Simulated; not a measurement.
**CN on Fe(100): change of the work function**

How does CN on the hollow site change the work function of Fe(100) as the layer fills?

Main program and level: unnamed code; plane-wave DFT, PBEsol, built-in PAW, in the first sound run; inputs show where later runs differ.

## (1) Starting point

The cell holds 5 atoms: 5 Fe. Its edges and angles: a = 2.870 Å, b = 2.870 Å, c = 23.740 Å, α = 90.0°, β = 90.0°, γ = 90.0°. Vacuum lies along c.

## (2) The clean slab

The bare slab comes first, as the zero from which every change is counted. The two lowest layers are held at bulk places and the upper ones relax. The dipole correction removes the false field that a one-sided slab makes across the periodic vacuum, so each face gets a flat vacuum level of its own.

The input, input.yaml:

```yaml
crystal:
  lattice:
    - [2.87, 0.0, 0.0]
    - [0.0, 2.87, 0.0]
    - [0.0, 0.0, 23.74]
  atoms:
    - { symbol: Fe, position: [0.0, 0.0, 0.3791069924], spin: 2.5 }
    - { symbol: Fe, position: [0.5, 0.5, 0.4395534962], spin: 2.5 }
    - { symbol: Fe, position: [0.0, 0.0, 0.5], spin: 2.5 }
    - { symbol: Fe, position: [0.5, 0.5, 0.5604465038], spin: 2.5 }
    - { symbol: Fe, position: [0.0, 0.0, 0.6208930076], spin: 2.5 }
magnetization:
  spin_polarized: true
kpoints:
  mp_grid: { grid: [10, 10, 1] }
hamiltonian:
  xc: pbesol
scf:
  occupations: { method: fermi_dirac, width: 0.1 }
  convergence: { dr2_threshold: 1.0e-08 }
efield:
  axis: 3
  dipole_correction: true
  ramp_position: 0.97
  ramp_width: 0.06
relax:
  f_tol: 0.02
  max_steps: 60
  constraints: [{ sites: [0, 1] }]
output:
  write_potential: true
  write_density: true
  volumetric_format: npy
```

Started as:

```bash
$ dft run input.yaml --threads 4 --pin off --max-ram 12288MiB --backend cpu --events-out ev --progress --plain --runs-dir out
```

Numbers of over 12 decimals in the logs are rounded to 6 here.

Log:

```text
Engine: dft, aarch64-unknown-linux-gnu
Pseudopotentials: kind: paw
Pseudopotential: Fe, paw, valence charge 16, recommended cutoff 420 eV (normal), Fe.paw
Functional definition: PBEsol
  exchange = pbesol_x
  correlation = pbesol_c
Crystal: 5 atoms, lattice volume = 195.544 Å³
Basis set: ecut = 420 eV, 3827 PW (Γ), exchange–correlation on 40×40×320 points (8 copies of the dense FFT grid, shifted against one another)
Bands: 56, of which v1, the nominal top of the filled ones, is band 40 counted from 1 (39 counted from 0)
Symmetry: 8 space group operations
k-points: 21 of 100
Non-local potential: Fe, projectors of the file, l = 0: 3, l = 1: 2, l = 2: 3, l = 3: 1
PAW form: soft (Blöchl's): semilocal exchange-correlation on the pseudo side does not see the compensation charge
PAW frozen core: Fe, regenerated for the run's functional, and the local potential with it (the file was generated under x = pbe(κ = 0.804, μ = 0.219515), c = pbe(β = 0.066725))
PAW one-centre angular grid: Fe, 590 points (default); XC on 64 Gauss nodes
Initial density: superposition of atomic densities (neutral atoms: chi_scale 0, normalization atom)
Starting moments: Σ|m| = 12.5 μB on 5 of 5 sites
Initial wavefunctions: pseudopotential atomic-orbital guess
Functional: x = pbesol(κ = 0.804, μ = 0.123457), c = pbesol(β = 0.046)
SCF iter   1: F=—  HF=-22240.816038 eV  |F-HF|=—  |Δ(HF+E_count)|=         —  Δρ=4.57e-2 (↑1.90e-2 ↓4.57e-2)  dr2=1.43e1  dr2_m=1.04e0  M=12.560 μB ∫|m|=12.676 μB  β_m=1.00  ethr=3.10e-3  p=0.000 e·Å  D=1.02e-13 V/Å  ΔV_dip=-0.00 eV  dr2_dipole=3.63e-8  V_vac-E_F(+/−)=7.40/7.40 eV  ⟨swp⟩=10.8  Hψ=12325  notcnv=0  defer=22
Mixer restart at iter 1: flushing history
efield: sawtooth ramp at fractional position 0.9700 (set: `efield.ramp_position`, or a place that a band, a saddle search or an elastic batch's reference lends), width 0.0600; the density the first Hamiltonian is built on has a dipole p = 0.000 e·Å; the dipole correction subtracts the counter field D = 1.02e-13 V/Å, which shifts the + side's vacuum level by -0.00 eV against the − side's; the planar-averaged density in the ramp window peaks in size at 5.2e-7 e/Å³
preconditioner: auto → LDOS  [metal: Δε(μ)=0.013 eV  Ē_g=6.391 eV  σ=0.100 eV  W_gap=0.03  n_scr=44 (ndim 8)  ℏωp=16.8 eV  f_vac=0.612  D(μ)=7.13/eV (n_scr^D=62)]
spin=Collinear: LDOS preconditioning applied to the charge; magnetization (m = ρ↑ − ρ↓) channel mixes plain (no charge-response kernel on spin).
SCF iter   2: F=—  HF=-22238.453539 eV  |F-HF|=—  |Δ(HF+E_count)|=    2.36e0  Δρ=1.39e-2 (↑1.39e-2 ↓1.16e-2)  dr2=2.46e0  dr2_m=1.58e-1  M=12.877 μB ∫|m|=13.190 μB  β_m=0.35  ethr=3.10e-3  p=0.000 e·Å  D=9.47e-6 V/Å  ΔV_dip=-0.00 eV  dr2_dipole=1.90e-8  V_vac-E_F(+/−)=5.83/5.83 eV  ⟨swp⟩=3.3  Hψ=4745  notcnv=0  defer=114
density mixer auto → msr1: a metal under ldos (density of states about μ 2.85 of a free-electron gas's, 44 screened modes)
SCF iter   3: F=—  HF=-22239.779242 eV  |F-HF|=—  |Δ(HF+E_count)|=    1.33e0  Δρ=7.29e-3 (↑7.29e-3 ↓5.17e-3)  dr2=2.57e-1  dr2_m=3.76e-2  M=12.944 μB ∫|m|=13.342 μB  β_m=0.46  ethr=3.08e-3  p=-0.000 e·Å  D=-1.14e-7 V/Å  ΔV_dip=0.00 eV  dr2_dipole=2.58e-9  V_vac-E_F(+/−)=4.74/4.74 eV  ⟨swp⟩=2.6  Hψ=3220  notcnv=0  defer=101
SCF iter   4: F=—  HF=-22240.834300 eV  |F-HF|=—  |Δ(HF+E_count)|=         —  Δρ=7.19e-3 (↑7.19e-3 ↓6.46e-3)  dr2=3.36e-2  dr2_m=7.41e-2  M=13.322 μB ∫|m|=13.778 μB  β_m=0.46  ethr=3.21e-4  p=-0.000 e·Å  D=-6.31e-6 V/Å  ΔV_dip=0.00 eV  dr2_dipole=4.10e-9  V_vac-E_F(+/−)=4.06/4.06 eV  ⟨swp⟩=3.5  Hψ=4300  notcnv=0  defer=102
SCF iter   5: F=—  HF=-22241.007926 eV  |F-HF|=—  |Δ(HF+E_count)|=   1.74e-1  Δρ=3.50e-3 (↑3.50e-3 ↓2.85e-3)  dr2=1.31e-2  dr2_m=1.58e-2  M=13.308 μB ∫|m|=13.782 μB  β_m=0.64  ethr=4.20e-5  p=-0.000 e·Å  D=-4.91e-6 V/Å  ΔV_dip=0.00 eV  dr2_dipole=7.86e-10  V_vac-E_F(+/−)=3.88/3.88 eV  ⟨swp⟩=2.8  Hψ=5065  notcnv=0  defer=109
SCF iter   6: F=—  HF=-22241.040308 eV  |F-HF|=—  |Δ(HF+E_count)|=   3.24e-2  Δρ=1.90e-3 (↑1.90e-3 ↓1.45e-3)  dr2=5.33e-3  dr2_m=3.79e-3  M=13.351 μB ∫|m|=13.828 μB  β_m=0.71  ethr=1.64e-5  p=-0.000 e·Å  D=-2.77e-6 V/Å  ΔV_dip=0.00 eV  dr2_dipole=3.52e-10  V_vac-E_F(+/−)=3.92/3.92 eV  ⟨swp⟩=2.3  Hψ=4101  notcnv=0  defer=111
SCF iter   7: F=—  HF=-22241.041175 eV  |F-HF|=—  |Δ(HF+E_count)|=   8.67e-4  Δρ=5.43e-4 (↑5.43e-4 ↓3.70e-4)  dr2=4.61e-4  dr2_m=2.28e-4  M=13.339 μB ∫|m|=13.819 μB  β_m=0.75  ethr=6.66e-6  p=-0.000 e·Å  D=-1.06e-6 V/Å  ΔV_dip=0.00 eV  dr2_dipole=1.07e-11  V_vac-E_F(+/−)=3.91/3.91 eV  ⟨swp⟩=2.0  Hψ=3891  notcnv=0  defer=111
SCF iter   8: F=—  HF=-22241.041465 eV  |F-HF|=—  |Δ(HF+E_count)|=   2.90e-4  Δρ=2.62e-4 (↑2.62e-4 ↓2.15e-4)  dr2=2.01e-4  dr2_m=4.00e-5  M=13.341 μB ∫|m|=13.823 μB  β_m=0.73  ethr=5.77e-7  p=-0.000 e·Å  D=-5.88e-7 V/Å  ΔV_dip=0.00 eV  dr2_dipole=4.51e-12  V_vac-E_F(+/−)=3.91/3.91 eV  ⟨swp⟩=3.7  Hψ=5136  notcnv=0  defer=111
SCF iter   9: F=—  HF=-22241.041477 eV  |F-HF|=—  |Δ(HF+E_count)|=   1.25e-5  Δρ=9.49e-5 (↑9.11e-5 ↓9.49e-5)  dr2=2.96e-5  dr2_m=8.27e-6  M=13.343 μB ∫|m|=13.826 μB  β_m=0.82  ethr=2.51e-7  p=-0.000 e·Å  D=-1.59e-7 V/Å  ΔV_dip=0.00 eV  dr2_dipole=7.50e-12  V_vac-E_F(+/−)=3.91/3.91 eV  ⟨swp⟩=2.0  Hψ=3881  notcnv=0  defer=111
SCF iter  10: F=—  HF=-22241.041485 eV  |F-HF|=—  |Δ(HF+E_count)|=   7.56e-6  Δρ=4.98e-5 (↑4.98e-5 ↓1.71e-5)  dr2=7.40e-6  dr2_m=7.78e-7  M=13.344 μB ∫|m|=13.826 μB  β_m=0.76  ethr=3.71e-8  p=-0.000 e·Å  D=-5.42e-8 V/Å  ΔV_dip=0.00 eV  dr2_dipole=3.67e-11  V_vac-E_F(+/−)=3.92/3.92 eV  ⟨swp⟩=2.1  Hψ=3873  notcnv=0  defer=111
SCF iter  11: F=—  HF=-22241.041484 eV  |F-HF|=—  |Δ(HF+E_count)|=   9.14e-7  Δρ=3.41e-5 (↑3.41e-5 ↓1.60e-5)  dr2=2.57e-6  dr2_m=4.58e-7  M=13.344 μB ∫|m|=13.826 μB  β_m=0.70  ethr=9.25e-9  p=0.000 e·Å  D=6.32e-8 V/Å  ΔV_dip=-0.00 eV  dr2_dipole=8.99e-12  V_vac-E_F(+/−)=3.92/3.92 eV  ⟨swp⟩=2.6  Hψ=3979  notcnv=0  defer=111
SCF iter  12: F=—  HF=-22241.041483 eV  |F-HF|=—  |Δ(HF+E_count)|=   3.38e-7  Δρ=5.14e-6 (↑3.29e-6 ↓5.14e-6)  dr2=5.29e-8  dr2_m=2.05e-8  M=13.344 μB ∫|m|=13.827 μB  β_m=0.85  ethr=3.21e-9  p=0.000 e·Å  D=1.30e-8 V/Å  ΔV_dip=-0.00 eV  dr2_dipole=2.15e-13  V_vac-E_F(+/−)=3.92/3.92 eV  ⟨swp⟩=2.2  Hψ=3522  notcnv=0  defer=111
SCF iter  13: F=—  HF=-22241.041484 eV  |F-HF|=—  |Δ(HF+E_count)|=   9.37e-8  Δρ=1.27e-6 (↑1.27e-6 ↓1.17e-6)  dr2=1.36e-8  dr2_m=6.22e-10  M=13.344 μB ∫|m|=13.826 μB  β_m=0.85  ethr=6.62e-11  p=0.000 e·Å  D=5.05e-8 V/Å  ΔV_dip=-0.00 eV  dr2_dipole=1.93e-13  V_vac-E_F(+/−)=3.92/3.92 eV  ⟨swp⟩=3.0  Hψ=4236  notcnv=0  defer=111
[...]
spin=Collinear: LDOS preconditioning applied to the charge; magnetization (m = ρ↑ − ρ↓) channel mixes plain (no charge-response kernel on spin).
SCF iter   2: F=—  HF=-22241.146435 eV  |F-HF|=—  |Δ(HF+E_count)|=   2.50e-4  Δρ=2.63e-4 (↑2.63e-4 ↓2.58e-4)  dr2=1.25e-3  dr2_m=1.24e-5  M=12.938 μB ∫|m|=13.356 μB  β_m=0.32  ethr=4.01e-6  p=-0.004 e·Å  D=-3.49e-3 V/Å  ΔV_dip=0.08 eV  dr2_dipole=3.77e-4  V_vac-E_F(+/−)=4.01/3.93 eV  ⟨swp⟩=2.0  Hψ=3570  notcnv=0  defer=106
density mixer auto → msr1: a metal under ldos (density of states about μ 2.58 of a free-electron gas's, 44 screened modes)
SCF iter   3: F=—  HF=-22241.146414 eV  |F-HF|=—  |Δ(HF+E_count)|=   2.03e-5  Δρ=2.49e-4 (↑2.49e-4 ↓1.13e-4)  dr2=3.54e-4  dr2_m=3.19e-5  M=12.939 μB ∫|m|=13.358 μB  β_m=0.60  ethr=1.56e-6  p=-0.004 e·Å  D=-3.56e-3 V/Å  ΔV_dip=0.08 eV  dr2_dipole=8.63e-5  V_vac-E_F(+/−)=4.01/3.93 eV  ⟨swp⟩=1.1  Hψ=2358  notcnv=0  defer=106
SCF iter   4: F=—  HF=-22241.146507 eV  |F-HF|=—  |Δ(HF+E_count)|=   9.21e-5  Δρ=6.71e-5 (↑6.55e-5 ↓6.71e-5)  dr2=5.89e-5  dr2_m=2.68e-6  M=12.939 μB ∫|m|=13.358 μB  β_m=0.59  ethr=4.43e-7  p=-0.004 e·Å  D=-3.26e-3 V/Å  ΔV_dip=0.08 eV  dr2_dipole=3.02e-6  V_vac-E_F(+/−)=4.00/3.92 eV  ⟨swp⟩=2.0  Hψ=2954  notcnv=0  defer=106
SCF iter   5: F=—  HF=-22241.146523 eV  |F-HF|=—  |Δ(HF+E_count)|=   1.69e-5  Δρ=7.49e-5 (↑7.49e-5 ↓2.36e-5)  dr2=8.96e-6  dr2_m=3.42e-6  M=12.940 μB ∫|m|=13.359 μB  β_m=0.61  ethr=7.36e-8  p=-0.003 e·Å  D=-3.15e-3 V/Å  ΔV_dip=0.07 eV  dr2_dipole=5.14e-7  V_vac-E_F(+/−)=4.00/3.92 eV  ⟨swp⟩=2.5  Hψ=4046  notcnv=0  defer=106
SCF iter   6: F=—  HF=-22241.146527 eV  |F-HF|=—  |Δ(HF+E_count)|=   3.41e-6  Δρ=1.39e-5 (↑6.68e-6 ↓1.39e-5)  dr2=8.05e-7  dr2_m=1.35e-7  M=12.939 μB ∫|m|=13.359 μB  β_m=0.67  ethr=1.12e-8  p=-0.003 e·Å  D=-3.05e-3 V/Å  ΔV_dip=0.07 eV  dr2_dipole=3.55e-8  V_vac-E_F(+/−)=3.99/3.92 eV  ⟨swp⟩=2.2  Hψ=3265  notcnv=0  defer=106
SCF iter   7: F=—  HF=-22241.146529 eV  |F-HF|=—  |Δ(HF+E_count)|=   1.64e-6  Δρ=1.64e-5 (↑1.64e-5 ↓4.20e-6)  dr2=8.04e-7  dr2_m=1.53e-7  M=12.939 μB ∫|m|=13.359 μB  β_m=0.67  ethr=1.01e-9  p=-0.003 e·Å  D=-3.00e-3 V/Å  ΔV_dip=0.07 eV  dr2_dipole=8.09e-8  V_vac-E_F(+/−)=3.99/3.92 eV  ⟨swp⟩=2.9  Hψ=4317  notcnv=0  defer=106
SCF iter   8: F=—  HF=-22241.146529 eV  |F-HF|=—  |Δ(HF+E_count)|=   3.13e-7  Δρ=8.96e-6 (↑8.96e-6 ↓3.08e-6)  dr2=2.49e-7  dr2_m=4.92e-8  M=12.939 μB ∫|m|=13.359 μB  β_m=0.65  ethr=1.01e-9  p=-0.003 e·Å  D=-2.99e-3 V/Å  ΔV_dip=0.07 eV  dr2_dipole=1.37e-8  V_vac-E_F(+/−)=3.99/3.92 eV  ⟨swp⟩=2.1  Hψ=3069  notcnv=0  defer=106
SCF iter   9: F=—  HF=-22241.146529 eV  |F-HF|=—  |Δ(HF+E_count)|=   2.87e-8  Δρ=4.50e-6 (↑4.50e-6 ↓1.65e-6)  dr2=6.09e-8  dr2_m=1.01e-8  M=12.939 μB ∫|m|=13.359 μB  β_m=0.59  ethr=3.11e-10  p=-0.003 e·Å  D=-2.97e-3 V/Å  ΔV_dip=0.07 eV  dr2_dipole=5.43e-9  V_vac-E_F(+/−)=3.99/3.92 eV  ⟨swp⟩=2.2  Hψ=3185  notcnv=0  defer=106
SCF iter  10: F=—  HF=-22241.146529 eV  |F-HF|=—  |Δ(HF+E_count)|=   9.06e-9  Δρ=1.25e-6 (↑1.25e-6 ↓8.41e-7)  dr2=7.80e-9  dr2_m=1.29e-9  M=12.939 μB ∫|m|=13.359 μB  β_m=0.58  ethr=7.61e-11  p=-0.003 e·Å  D=-2.97e-3 V/Å  ΔV_dip=0.07 eV  dr2_dipole=1.68e-9  V_vac-E_F(+/−)=3.99/3.92 eV  ⟨swp⟩=2.7  Hψ=4036  notcnv=0  defer=106
SCF iter  11: F=—  HF=-22241.146529 eV  |F-HF|=—  |Δ(HF+E_count)|=   1.02e-8  Δρ=7.31e-7 (↑7.31e-7 ↓2.94e-7)  dr2=1.00e-9  dr2_m=4.23e-10  M=12.939 μB ∫|m|=13.359 μB  β_m=0.61  ethr=9.75e-12  p=-0.003 e·Å  D=-2.97e-3 V/Å  ΔV_dip=0.07 eV  dr2_dipole=2.16e-10  V_vac-E_F(+/−)=3.99/3.92 eV  ⟨swp⟩=3.0  Hψ=4154  notcnv=0  defer=106
SCF iter  12: F=-22241.146529 eV  HF=-22241.146529 eV  |F-HF|=7.58e-9  |Δ(HF+E_count)|=   1.22e-9  Δρ=9.39e-7 (↑1.57e-7 ↓9.39e-7)  dr2=6.59e-9  dr2_m=4.35e-10  M=12.939 μB ∫|m|=13.359 μB  ethr=1.26e-12  p=-0.003 e·Å  D=-2.97e-3 V/Å  ΔV_dip=0.07 eV  dr2_dipole=1.76e-9  V_vac-E_F(+/−)=3.99/3.92 eV  ⟨swp⟩=5.8  Hψ=13128  notcnv=0
SCF 4 converged in 12 iterations: F = -22241.146529 eV  dr2 = 6.59e-9
relax step   4: F+E_penalty+E_count = -22241.14652886 eV  Δ(F+E_penalty+E_count) = -6.143e-4 eV  max|allowed force component| = 4.093e-3 eV/Å  Δτ_max = 0.0183 Å  (12 SCF iters, accepted)
NSCF: frozen V_eff on 21 k-points
the band table was solved once a step of the walk had ended and its energy, with any forces and stress, was formed, with the checks that follow a solve (12877 applications of the Hamiltonian). They found nothing against the state; the energy, forces and stress were not computed again (output.eigenvalues in the input reference)
WARN: The output density's exchange-correlation potential varies sharply where the density is thin. Do not read a vacuum level from v_tot or v_xc, or from such a field of the output density. On a cell that repeats whose density bears no net charge and no dipole along the vacuum's axis use v_es (v_loc + v_h of the components); under efield.dipole_correction with no amplitude use v_es + v_field, which holds any externa [...]
SCF converged after 12 iterations
Magnetization: 12.9392 μB (46.4696 up, 33.5304 down)
Absolute magnetization: 13.3589 μB (∫|ρ↑−ρ↓|, with the PAW one-centre terms)
Spin contamination: 0.1856 ħ² per cell (⟨S²⟩ above its minimum at these occupations)
Per-site moments (μB) at R_I (Å): [(2.966636, 1.025266), (2.295783, 1.005737), (2.378024, 1.005737), (2.184021, 0.991297), (2.863644, 0.991297)]
Free energy (F): -22241.146529 eV
Harris-Foulkes:  -22241.146529 eV  (|F-HF|=7.58e-9)
Internal energy: -22240.951949 eV  (E = F + TS)
E sigma→0 (E₀):  -22241.049239 eV
Entropy (-TS):   -0.194580 eV (-38.916 meV/atom)
Fermi energy:    2.702446 eV
Dipole field:    D = -0.002913 V/Å  (p = -0.003148 e·Å, saw-weighted, corrected)
Work function:   Φ+ = 3.9882 eV   Φ− = 3.9190 eV
Levels:          The Fermi level and band energies are counted from a zero that moves with the ramp; work functions are not
--- Per-component energies (eV) ---
  E_band       = -2324.789214
  E_kinetic    = 1744.206892
  E_local      = -152589.702130  (includes V_loc(G=0)·N_el)
  E_nonlocal   = 1113.232010
  E_hartree    = 74828.466577
  E_xc         = -578.942371
  E_vxc        = -748.263488  (∫ρ·V_xc dr)
  E_paw        = -6683.240415  (= ΣΔE_a)
  E_vpaw       = -1501.173441  (= ΣTr[D̂ρ^β])
  E_aug_tail   = 0.004188  (compensation charges beyond the density's cutoff)
  E_efield     = 0.000005  (sawtooth field / dipole correction)
  E_vefield    = -0.022426  (∫n·V_field dr)
  E_ewald      = 59924.127286
  E_core_change = 0.896008  (= ΣΔE_core)
  E_smearing   = -0.194580  (= −TS)
  E_closure    = 0.000000  (closes the sum)
  Σ components = -22241.146529   (vs F -22241.146529, Δ=0.00e0)
--- Forces (eV/Å), atoms counted from 1 ---
  atom   1  Fe     0.00000000     0.00000000     0.77885418
  atom   2  Fe    -0.00000000     0.00000000    -0.77690136
  atom   3  Fe     0.00000000     0.00000000    -0.00409332
  atom   4  Fe     0.00000000     0.00000000     0.00272895
  atom   5  Fe    -0.00000000     0.00000000    -0.00063068
  max |Σ_I F_I| component: 4.22e-5 eV/Å
--- Band table (eV; the first three rows and the last of 42) ---
  k-point 0 ↑: bands = [... 36 lower, 0.6114, 0.6983, 0.8457, 1.1192, 1.2821, 1.2821, 1.4288, 1.8258, ... 12 higher]
  k-point 1 ↑: bands = [... 36 lower, 0.7955, 0.8199, 0.8477, 1.0400, 1.2766, 1.4523, 1.5768, 1.8006, ... 12 higher]
  k-point 2 ↑: bands = [... 36 lower, 0.9141, 0.9793, 1.0502, 1.2727, 1.3726, 1.4622, 1.7698, 1.8043, ... 12 higher]
  k-point 20 ↓: bands = [... 36 lower, 4.0179, 4.1374, 4.4268, 4.4342, 4.4768, 4.5121, 4.5214, 4.5231, ... 12 higher]
--- Relaxed structure (4 steps of the walk, 4 accepted, 0 SCFs on fresh bases) ---
  F+E_penalty+E_count = -22241.14652886 eV   max|allowed force component| = 4.093e-3 eV/Å
  atoms:
    - { symbol: Fe, position: [0.0, 0.0, 0.3791069924] }
    - { symbol: Fe, position: [0.5, 0.5, 0.4395534962] }
    - { symbol: Fe, position: [0, 0.0, 0.496476] }
    - { symbol: Fe, position: [0.5, 0.5, 0.555185] }
    - { symbol: Fe, position: [0, 0.0, 0.609402] }
```

Run time: 70 s. Hardware: 4 threads of Arm Neoverse V1, shared host; peak memory 0.73 GiB; 4.5 min of CPU time.

Step by step:

```
step  energy less that of the first step (eV)  largest force component (eV/Å)
   1                                   0.0000                          0.8578
   2                                  -0.0810                          0.4581
   3                                  -0.1044                          0.0687
   4                                  -0.1050                          0.0041
```

The run keeps the 8 symmetry operations that it works with, so distortions that break them were not tested.

The atoms that moved most (Å):

| atom | dx | dy | dz | length |
| --- | --- | --- | --- | --- |
| Fe5 | 0.000 | 0.000 | -0.273 | 0.273 |
| Fe4 | 0.000 | 0.000 | -0.125 | 0.125 |
| Fe3 | 0.000 | 0.000 | -0.084 | 0.084 |

The relaxed structure:

```xyz
5
Lattice="2.8700 0.0000 0.0000 0.0000 2.8700 0.0000 0.0000 0.0000 23.7400" Properties=species:S:1:pos:R:3
Fe    0.0000    0.0000    9.0000
Fe    1.4350    1.4350   10.4350
Fe    0.0000    0.0000   11.7863
Fe    1.4350    1.4350   13.1801
Fe    0.0000    0.0000   14.4672
```

This step gave:

```yaml
energy_at_zero_smearing: -22241.0492 eV
total_moment: 12.94 μB
site_moments: 2.967, 2.296, 2.378, 2.184, 2.864 μB
work_function_upper_face: 3.988 eV
work_function_lower_face: 3.919 eV
dipole_along_the_normal: -0.003148 e·Å
step_between_the_vacuum_levels: 0.06918 eV
```

Running mean over 1.435 Å of the planar mean; the ramp of the sawtooth is left out. The electron's electrostatic potential energy less the Fermi level by z:

```
z (Å)  electron's electrostatic potential energy less the Fermi level (eV)
  3.0                                                                 3.92
  3.5                                                                 3.92
  4.0                                                                 3.92
  4.5                                                                 3.92
  5.0                                                                 3.92
  5.5                                                                 3.91
  6.0                                                                 3.88
  6.5                                                                 3.80
  7.0                                                                 3.51
  7.5                                                                 2.51
  8.0                                                               -0.783
  8.5                                                                -5.78
  9.0                                                                -8.96
  9.5                                                                -9.53
 10.0                                                                -9.58
 10.5                                                                -9.88
 11.0                                                                -10.3
 11.5                                                                -10.2
 12.0                                                                -9.90
 12.5                                                                -9.96
 13.0                                                                -10.1
 13.5                                                                -10.8
 14.0                                                                -10.9
 14.5                                                                -9.36
 15.0                                                                -5.45
 15.5                                                               -0.392
 16.0                                                                 2.74
 16.5                                                                 3.62
 17.0                                                                 3.88
 17.5                                                                 3.96
 18.0                                                                 3.98
 18.5                                                                 3.99
 19.0                                                                 3.99
 19.5                                                                 3.99
 20.0                                                                 3.99
 20.5                                                                 3.99
```

Site moment by atom:

```csv
atom,site moment (μB)
Fe1,2.97
Fe2,2.30
Fe3,2.38
Fe4,2.18
Fe5,2.86
```

The relaxation took 4 steps and lowered the energy by 0.11 eV; the largest force on the free atoms ends at 0.0041 eV/Å.

The work function of the upper face is 3.99 eV.

[end of part 1 of 5]

[Logs are printed without paths, hosts, clocks, repeated set-up lines and the standing remarks that a program may print on its own settings, such as how far it seeks lower states.]

[Hosts, paths, dates, database ids (printed as entryN), source tags and the programs' standing remarks are cut or masked in the printed files.]

[Maps of the electrostatic potential energy from the program leave out the sawtooth potential of an applied field or a dipole correction, so their vacuum need not be flat; planar profiles and work functions include it.]
